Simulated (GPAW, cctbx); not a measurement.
## Mg2NiIrS6: deformation density and structure factors from DFT

Aim: compute the bonding part of the density of Mg2NiIrS6, find which reflections carry it, and see how it biases an ordinary refinement.

The cell comes from substitution in a known structure type and wasn't matched to any measured phase. All numbers below are calculated.

## Step 1: Find the equilibrium geometry

The density hangs on the geometry, so cell and atoms are relaxed first, with the symmetry held. The cutoff is set higher than for the density because stress converges slowly with plane waves.

Settings: GPAW 26.7.0, PBE, 570 eV, 3×3×3 k-points, Fermi–Dirac width 0.05 eV, spin-polarised, BFGS to 0.03 eV/Å.

```text
cell
1.0
     3.282000000    3.282000000   -4.591000000
    -3.282000000    3.282000000    4.591000000
     3.282000000   -3.282000000    4.591000000
Ir Ni S Mg
1 1 6 2
Direct
0.000000000 0.500000000 0.500000000
0.000000000 0.000000000 0.000000000
0.928900000 0.707400000 0.221500000
0.071100000 0.292600000 0.778500000
0.485900000 0.778500000 0.707400000
0.514100000 0.221500000 0.292600000
0.000000000 0.743700000 0.743700000
0.000000000 0.256300000 0.256300000
0.500000000 0.750000000 0.250000000
0.500000000 0.250000000 0.750000000
```

```console
$ OMP_NUM_THREADS=1 mpirun -n 4 gpaw python run.py > gpaw.log
```

```text
BFGS:    0      -44.609075        2.631289
BFGS:    1      -45.081420        2.083355
BFGS:    2      -45.893326        1.404590
BFGS:    3      -46.128153        1.438583
...
BFGS:   34      -48.780676        0.204993
BFGS:   35      -48.784330        0.074516
BFGS:   36      -48.784750        0.012735
cell  6.8552 6.8552 6.8552  72.53 130.55 130.55
volume 181.782 A^3, largest force 0.011 eV/A, largest stress 0.11 GPa
```

After 36 steps the volume has changed by -8.1 % and the energy by -4.176 eV; the largest stress left is 0.11 GPa. It took 22 min on 4 cores of Arm Neoverse V2 (shared host), peak memory 2.3 GiB.

Relaxed structure: I4/m (no. 87), a = 5.7349 Å, b = 5.7349 Å, c = 11.0542 Å, α = 90.00°, β = 90.00°, γ = 90.00°.

```csv
atom,mult.,x,y,z
Ir1,2,1/2,1/2,0
Ni1,2,0,0,0
S1,8,0.3562,0.8777,0
S2,4,0,0,0.2784
Mg1,4,0,1/2,1/4
```

## Step 2: The all-electron density

X-rays see the whole electron density, so the PAW density is rebuilt with its core regions. Subtracting spherical free atoms from the same code cancels the cores and leaves the deformation density Δρ, the part due to bonding.

Settings: PBE, 450 eV, 4×4×4 k-points, Fermi–Dirac width 0.05 eV, spin-polarised; primitive cell of 10 atoms.

```console
$ OMP_NUM_THREADS=1 mpirun -n 4 gpaw python run.py > gpaw.log
```

```text
|iter:   1|       0s |  -50.839165 | +0.53 |       |  +1.5010|
|iter:   2|       4s |  -49.901970 | -0.65 | -1.05 |  +1.4565|
|iter:   3|       8s |  -48.809671 | -1.14 | -1.12 |  +1.2985|
...
|iter:  15|      55s |  -48.638042c| -6.03 | -4.12c|  +0.0056|
|iter:  16|      59s |  -48.638047c| -6.88 | -4.44c|  +0.0001|
|iter:  17|      61s |  -48.638049c| -7.55c| -4.94c|  +0.0001|
```

```text
gpts.py:43: UserWarning: Initial realspace grid (30,30,35) inconsistent with symmetries.
gpts.py:43: UserWarning: Initial realspace grid (30,30,35) inconsistent with symmetries.
gpts.py:43: UserWarning: Initial realspace grid (30,30,35) inconsistent with symmetries.
gpts.py:43: UserWarning: Initial realspace grid (30,30,35) inconsistent with symmetries.
gpts.py:70: UserWarning: Using symmetrized grid: (35,35,35).
gpts.py:70: UserWarning: Using symmetrized grid: (35,35,35).
gpts.py:70: UserWarning: Using symmetrized grid: (35,35,35).
gpts.py:70: UserWarning: Using symmetrized grid: (35,35,35).
grid (70, 70, 70)  electrons 225.000  moved by bonding 2.452 e
deformation density beyond 0.5 A of the nuclei: max 0.419, min -0.653 e/A^3
atom        x       y       z   Voronoi charge  moment
Ir1    0.5000  0.5000  0.0000     -0.008      -0.00
Ni2    0.0000  0.0000  0.0000     -0.116       0.00
S 3    0.3562  0.8777  0.0000     -0.035      -0.00
S 4    0.6438  0.1223  0.0000     -0.035      -0.00
S 5    0.1223  0.3562  0.0000     -0.035      -0.00
S 6    0.8777  0.6438  0.0000     -0.035      -0.00
S 7    0.2784  0.2784  0.5569     -0.317      -0.00
S 8    0.7216  0.7216  0.4431     -0.317      -0.00
Mg9    0.2500  0.7500  0.5000      0.448       0.00
Mg10   0.7500  0.2500  0.5000      0.448       0.00
mean inner potential of superposed free atoms 15.512 V
total magnetic moment 0.000 muB
```

Deformation density in a plane through the shortest contact of the Ni atom at the origin, in 0.01 e/Å³ (clipped at ±99); x from -1.6 to 3.8 Å, y from 2.4 down to -2.4 Å:

```text
 -8   2   5  -8   .   .   5   6   2   0   2   9  14   3 -17 -12
 -3  -3  -6 -14   .   . -17  -8  -2  -1  -1  -1  -5   .   .   1
 -3  -4  -4  -3   6   1  -9  -7  -4  -3  -3  -6 -15   .   .   1
 -4  -2   0   4  10   9   2  -1  -2  -4  -3   2   5  -4 -12  -6
 -8  -1   1   1   0  -2   0   1   0  -5  -9   0  10   5  -3  -4
 -7   5   2  -3   .   .   2   3   7   0   .   . -11  -4  -3  -3
  6  11   2 -28   .   . -25   2  11   6   .   . -13  -6  -2  -2
  0   7   3   3   .   .  -3   2   4  -7   .   .  10   7   2   0
 -4   0   1   0  -3   0   1   1  -1  -9 -11   3  13   4  -5  -3
 -4  -2  -1   2   9  10   4   0  -3  -4  -3   2   1 -25 -42  -6
 -3  -4  -7  -9   2   6  -3  -4  -4  -3  -1   0  -3 -10   .   .
 -1  -2  -8 -17   .   . -14  -6  -3  -3  -1   2  -6 -38   .   .
  0   3   6   5   .   .  -7   5   2  -8  -3   9   4 -21 -15 -21
```

Atoms in or within 0.15 Å of the plane: Ir (3.6, -1.8), Ni (0.0, 0.0), S (2.2, 0.0), S (3.3, 1.9), S (0.0, 2.2), S (0.0, -2.2) Å. Dots mark points within about 0.45 Å of a nucleus; large values next to them are atomic features.

S gains most (-0.13 e) and Mg loses most (+0.45 e), in averages over each element's sites, as electronegativity suggests. Such charges fall far short of formal ones, since overlapping free atoms already put density on their neighbours. Along the shortest contact from the Ni atom at the map's origin, Ni–S at 2.16 Å, Δρ is +0.09 e/Å³ at the midpoint and highest, +0.12, 1.27 Å from Ni (points within 0.5 Å of a nucleus left out): a bond charge, the mark of covalency, pulled towards S. At the midpoints of other shortest contacts it is +0.12 (S–S, 2.17 Å), +0.06 (Ir–S, 2.32 Å) and +0.03 (S–Mg, 2.88 Å) e/Å³. Point values carry grid noise of about 0.01 e/Å³. The moments given at the start die out. The run needed 17 iterations, 74 s.

## Step 3: From the density to structure factors

The Fourier components of Δρ, added to those of the free atoms, give the static X-ray structure factors; the Mott–Bethe relation turns them into the Fourier components V of the potential that fast electrons feel.

```text
static structure factors of the conventional cell: F in electrons, V (Mott-Bethe) in volts
   h  k  l      d  |F| table  |F| free   |F| DFT   change   |V| free  |V| DFT  change %
   0  0  2  5.5271   218.156   218.097   218.622    0.525     4.601    4.399     -4.4
   0  1  1  5.0906    98.660    98.638    98.550   -0.088     1.413    1.442      2.0
   1  1  0  4.0552   158.183   158.095   159.991    1.896     2.266    1.873    -17.3
   1  1  2  3.2696   132.002   131.895   131.175   -0.721     1.237    1.334      7.9
   0  1  3  3.1000    59.460    59.402    58.783   -0.619     0.061    0.014    -77.0
   0  2  0  2.8674   254.856   254.740   255.184    0.443     5.649    5.603     -0.8
   0  0  4  2.7635   343.363   343.348   343.747    0.398     8.761    8.722     -0.4
   0  2  2  2.5453    89.414    89.071    89.733    0.662     0.017    0.037        -
   1  2  1  2.4984    37.496    37.431    36.486   -0.945     0.741    0.666    -10.0
   2  1  1  2.4984   167.261   167.431   168.230    0.800     3.741    3.678     -1.7
   1  1  4  2.2837   130.761   130.458   131.217    0.758     1.506    1.456     -3.3
   1  2  3  2.1050    10.308    10.237     9.833   -0.404     1.468    1.446     -1.5
   2  1  3  2.1050   129.415   129.582   129.364   -0.217     2.309    2.321      0.5
   0  1  5  2.0629   109.974   110.108   109.861   -0.247     1.682    1.695      0.8
```

The largest X-ray change is +1.90 e on 110, 1.2 % of |F|. For electrons V goes as (Z − F)/g², so a change of F counts against Z − F, which is small at low angle and wherever the atoms' terms cancel: |V| of 110 moves by -17.3 % (2.27 to 1.87 V) against +1.2 % in |F|. The tabulated Hartree–Fock atoms differ from the free DFT atoms by up to 0.34 e, so the choice of reference atom matters too.

## Step 4: The functional ladder

The same geometry is run with other functionals, to see whether the bonding signal is larger than the spread between approximations. Free atoms are LDA for LDA and PBE otherwise; meta-GGAs and hybrids keep PBE cores. Any other changed setting is in the row's label.

```csv
run,ΔF 110 (e),ΔF 121 (e),ΔF 211 (e),q(S) (e),moved (e),time
PBE,+1.896,-0.945,+0.800,-0.129,2.452,74 s
LDA,+1.867,-0.891,+0.708,-0.116,2.335,65 s
r2SCAN,+2.090,-0.963,+0.887,-0.152,2.729,3 min
```

At the base's settings ΔF(110) spans +1.867 to +2.090 e, a spread of 12 % of the PBE value; over the three listed reflections the spread is at most 22 %, so sign and size hold across the functionals. The magnetic state differs between the runs (cell moments PBE 0.00, LDA 0.00, r2SCAN 0.96 μB), and that enters the spread. Times are from shared hosts.

## Step 5: Refining ordinary atoms against data with bonding

Routine crystallography fits spherical atoms. To see the bias, intensities are simulated from tabulated atoms plus the DFT change ΔF, so that bonding alone can misfit (8364 reflections of the full sphere, merged to the counts below, to 0.45 Å, 0.5 % proportional noise plus counting noise, assumed isotropic U as listed, Δρ smeared by the mean U) and refined with cctbx over different ranges.

| range | data | R1 | GooF | U Ir1 (true 0.0025) | U Ni1 (true 0.0037) | U S1 (true 0.0044) | U S2 (true 0.0044) | largest shift (Å) | Δρ max, min (e/Å³) |
| --- | --- | --- | --- | --- | --- | --- | --- | --- | --- |
| all data | 1086 | 0.0040 | 1.11 | 0.0025 | 0.0037 | 0.0044 | 0.0044 | 0.0002 | 0.82, -0.62 |
| low resolution, d > 0.84 | 171 | 0.0037 | 1.50 | 0.0025 | 0.0037 | 0.0044 | 0.0043 | 0.0005 | 0.21, -0.24 |
| high order, d < 0.75 | 846 | 0.0042 | 1.01 | 0.0025 | 0.0037 | 0.0044 | 0.0044 | 0.0001 | 0.51, -0.40 |
| occupancies free, d > 0.7 | 292 | 0.0035 | 1.34 | 0.0025 | 0.0039 | 0.0044 | 0.0045 | 0.0004 | 0.27, -0.37 |

With all data GooF is 1.11, diluted by the many high-angle data; the misfit shows at low resolution; the top residual peak lies 0.30 Å from Ni and 2.18 Å from S. No U is off by more than 3 s.u. at low resolution. With Ir1 held at 1 and the scale free, the other occupancies refine to Ni1 1.004(0.002), S1 1.000(0.002), S2 1.004(0.003) and Mg1 0.998(0.004), within three s.u. of full.

## Step 6: Answer

Bonding moves 2.45 e in the primitive cell of Mg2NiIrS6 and changes the structure factors of the conventional cell in the table above by at most 1.90 e (110, 1.2 %), and among reflections above 2 % of the strongest by up to 3.9 % (123). The shortest bond, Ni–S, has Δρ = +0.09 e/Å³ at its midpoint, a covalent bond charge. At the base's settings ΔF(110) spans +1.867 to +2.090 e, a spread of 12 % of the PBE value; over the three listed reflections the spread is at most 22 %, so sign and size hold across the functionals. With all data GooF is 1.11, diluted by the many high-angle data. Limits: static density, frozen cores, no spin–orbit coupling; no Hubbard U on Ni.

[Outputs are excerpts: Python notices, other lines and further rows are left out; steps that failed or that the build refused (PBEsol, TPSS) are not shown.]

[Logs are printed without paths, hosts, clocks, repeated set-up lines and the standing remarks that a program may print on its own settings, such as how far it seeks lower states.]
